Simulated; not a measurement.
# Ru 3d core-level shift and line attenuation between the outer two layers of a Ru(0001) slab

## What is wanted

Ru 3d photoemission is used to judge whether a ruthenium surface is clean. A fit of the spectrum needs the separation of the lines from the outermost atoms and those below, and their relative weights. This memo asks how much of the separation follows from the ground-state potential at the nuclei, how much is left for the response to the core hole and other terms, and how strongly the deeper line is weakened on its way out.

The slab has seven atoms in the cell, one per layer. The deeper site is in the second layer, so the shift found here is not the usual one between surface and bulk. The potential was also computed at the middle layer, and the calculation was set to put a core hole there too; the tables leave both out.

## Model for the shift

To first order, a small change δφ of the electrostatic potential moves a core level by

δε = −e ∫ |ψ(r)|² δφ(r) d³r ≈ −e δφ(nucleus)

The last form assumes that the orbital is compact enough for δφ to be constant over it. It also leaves out changes in exchange and correlation. Both sites share one Fermi level, so in this estimate the binding energies before relaxation differ by

Δ_i = e(φ_o − φ_d)

Photoemission measures E(N − 1, hole screened) − E(N). Relaxation around the hole lowers the binding energy by R at each site. If Δ_i were the whole initial-state shift, this would give

Δ_f = Δ_i − (R_o − R_d)

## Model for the attenuation

For a fast electron of energy E and speed v, the inverse mean free path follows from the loss function of the medium:

1/λ = (1/πa_B E) ∫ d(ħω) ∫ (dq/q) Im[−1/ε(q,ω)]

The valence electrons are treated as a uniform gas whose only loss is a plasmon of fixed energy, so that Im[−1/ε] = (π/2) ħω_p δ(ħω − ħω_p). The q integral runs from ω_p/v, set by energy conservation at small q, to about ω_p/v_F, where the plasmon decays into electron-hole pairs. This gives

λ = 2a_B E / [ħω_p ln(v/v_F)]

with E counted from the bottom of the band. Intensity from depth z then falls as exp(−z/(λ cos θ)).

| quantity | symbol | value | unit | origin |
| --- | --- | --- | --- | --- |
| electrostatic potential at the outer Ru nucleus, from the cell's mean (own nucleus left out) | φ_o | −6775.491 | V | computed [1] |
| the same at the deeper Ru nucleus | φ_d | −6775.243 | V | computed [1] |
| 3d binding energy of the deeper site from the Fermi level, total-energy difference with a screened core hole (centre of gravity) | B_d | 279.539 | eV | computed [1] |
| the same for the outer site | B_o | 279.005 | eV | computed [1] |
| depth of the outer site below the outermost atom | z_o | 0 | Å | from the cell |
| depth of the deeper site | z_d | 2.07 | Å | from the cell |
| work function | Φ | 4.99 | eV | computed [1] |
| valence-electron density (outer electrons over the area times the thickness of the slab plus 2 Å) | n | 0.599 | 1/Å³ | from the cell |
| photon energy | hν | 400 | eV | chosen condition |
| emission angle from the normal | θ | 60 | deg | chosen condition |

[1] Computed: unnamed code, DFT, PBE, plane-wave PAW, JTH files, scalar-relativistic.

Constants: ħ^2/2m_0 = 3.81 eV Å²; e^2/4πε_0 = 14.4 eV Å; a_B = 0.52918 Å.

## Working the shift

The large common part of the two potentials, due mainly to each atom's own electrons, cancels:

Δ_i = e(φ_o − φ_d) = (−6775.491) − (−6775.243) = −0.248 eV

The outer site has the more negative potential and therefore the lower binding energy. The total energies with a screened hole give

Δ_f = B_o − B_d = 279.005 − 279.539 = −0.534 eV

The tables call Δ_i the initial-state shift and the difference below the final-state part. Both names claim too much: Δ_i rests on the potential at the nuclei alone, and whatever it misses of the true initial-state shift ends up in the difference,

Δ_f − Δ_i = −0.534 − (−0.248) = −0.29 eV

## Working the attenuation

The kinetic energy outside the solid, for the deeper site, is

E_kin = hν − B_d − Φ = 400 − 279.539 − 4.99 = 115.5 eV

The electron density gives the Fermi and plasma energies:

E_F = (ħ²/2m₀)(3π²n)^(2/3) = 3.81 eV Å² × (17.74 Å⁻³)^(2/3) = 25.9 eV

ħω_p = √(8πn × e²/4πε₀ × ħ²/2m₀) = √(15.05 × 14.4 × 3.81) eV = 28.7 eV

Inside the solid, counted from the bottom of the band,

E = E_kin + Φ + E_F = 115.5 + 4.99 + 25.9 = 146.4 eV

Since v/v_F = √(E/E_F), the logarithm is

ln √(146.4/25.9) = ln 2.378 = 0.8660

and the mean free path is

λ = 2 × 0.52918 Å × 146.4 eV / (28.7 eV × 0.8660) = 6.2 Å

At 60° the path through the metal is twice the depth:

I_d/I_o = exp[−2.07/(6.2 × 0.5000)] = 0.51

| step | symbol | value | unit |
| --- | --- | --- | --- |
| initial-state shift, outer less deeper | Δ_i | −0.248 | eV |
| shift with the screened hole | Δ_f | −0.534 | eV |
| final-state part | Δ_f - Δ_i | −0.29 | eV |
| kinetic energy in vacuum, deeper site | E_kin | 115.5 | eV |
| free-electron Fermi energy | E_F | 25.9 | eV |
| plasma energy | ħω_p | 28.7 | eV |
| kinetic energy inside | E | 146.4 | eV |
| mean free path for plasmon loss | λ | 6.2 | Å |
| intensity of the deeper site relative to the outer one, per atom | I_d/I_o | 0.51 | – |

| quantity | model | reference value | unit | model less reference |
| --- | --- | --- | --- | --- |
| initial-state shift, against the total-energy (screened-hole) shift | −0.248 | −0.534 (a) | eV | +0.286 |

(a) Full calculation, as in [1].

## Answer and doubt

**Shift.** The ground-state potential at the nuclei puts the outer line 0.248 eV below the deeper one in binding energy. This is a little under half of the shift from total energies, but that fraction is not the initial-state share of the shift, which the values here do not fix. The reference is a fuller calculation with the same functional, not a measurement.

The remaining −0.29 eV is the gap between two estimates, not a value for screening. Three things can enter it, and nothing here divides it among them:

- **Screening.** If it were the whole cause, the outer atom would relax by 0.29 eV more than the deeper one. A narrower d band at the surface could favour this by giving more d states near the Fermi level, but nothing computed here tests it. The true screening part may be small, or of either sign.
- **Extent of the 3d orbital, with exchange and correlation.** The 3d shell is not deep enough for the potential at the nucleus to stand safely for the whole orbital. The values used here fix neither the sign nor the size of this part.
- **Repeated holes.** With one atom per layer in the cell, the calculation puts a core hole in every atom of a layer, with the cell kept neutral. The interaction between holes cancels only in part between the two sites, so the reference itself is in doubt for an isolated hole.

The shift is therefore no measure of charge on the outer atom. Nor should −0.534 eV be used as a surface-to-bulk shift: on clean Ru(0001), photoemission is known to place the first-layer line below the bulk line in binding energy and the second-layer line above it. The potential at the slab's middle layer points to the same order: it lies between those of the two sites, nearer the outer one. Measured from the middle layer, the larger part of Δ_i thus comes from the second layer, not from the outermost.

**Attenuation.** Per atom, the deeper line has about half the intensity of the outer one. This figure has no reference here, and its main errors pull in opposite directions:

- Treating the d electrons as free makes E_F too large, probably by a factor of two or more. Near these values λ varies roughly as the two-thirds power of E_F at fixed plasma energy. Halving E_F would shorten λ by about a third and lower the intensity ratio by about a quarter. Electron-hole pairs and d-band transitions shorten λ further.
- If 60° is the angle measured outside, refraction at the surface makes the path inside steeper, at roughly 50° in this model. That raises the ratio by about 15 percent.

Photoelectron diffraction, left out here, can also change the ratio markedly at this kinetic energy.

## What would do better

The ground-state 3d eigenvalues of both sites, taken from the Fermi level, would separate the effect of orbital extent and exchange-correlation from that of the hole. Repeating the hole calculation in laterally larger cells until the shift settles would remove the interaction between holes. For the bulk line, the middle layer of this slab is the first site to compare with, by potential and by core hole alike; a thicker slab would then show whether that layer is bulk-like.

For the attenuation, a measured or computed loss function should replace the electron gas. Spectra of the 3d₅/₂ line at several angles and photon energies would average out much of the diffraction. That line is the better choice because carbon 1s overlaps 3d₃/₂.

## Rule of thumb

For the outer two layers of this slab, the potential at the nuclei gives the direction of the screened-hole shift but a little under half its size; for another metal, take it as no more than a hint of the direction. At a kinetic energy near 100 eV and 60° from the normal, the second layer counts for roughly half as much as the first. The first part fails where the remaining terms oppose the potential and outweigh it; the second fails where diffraction is strong.

Measured cost of this study's runs, whether or not they are used above (PBE, Ru, 7 atoms, k-mesh 18×18×1, cutoff 1800 eV), all on 4 threads of Arm Neoverse V1, shared host:

| run | wall time |
| --- | --- |
| relaxation of atoms | 6.1 min |
| SCF, core-level binding energies and fields at the nuclei | 9.1 min |
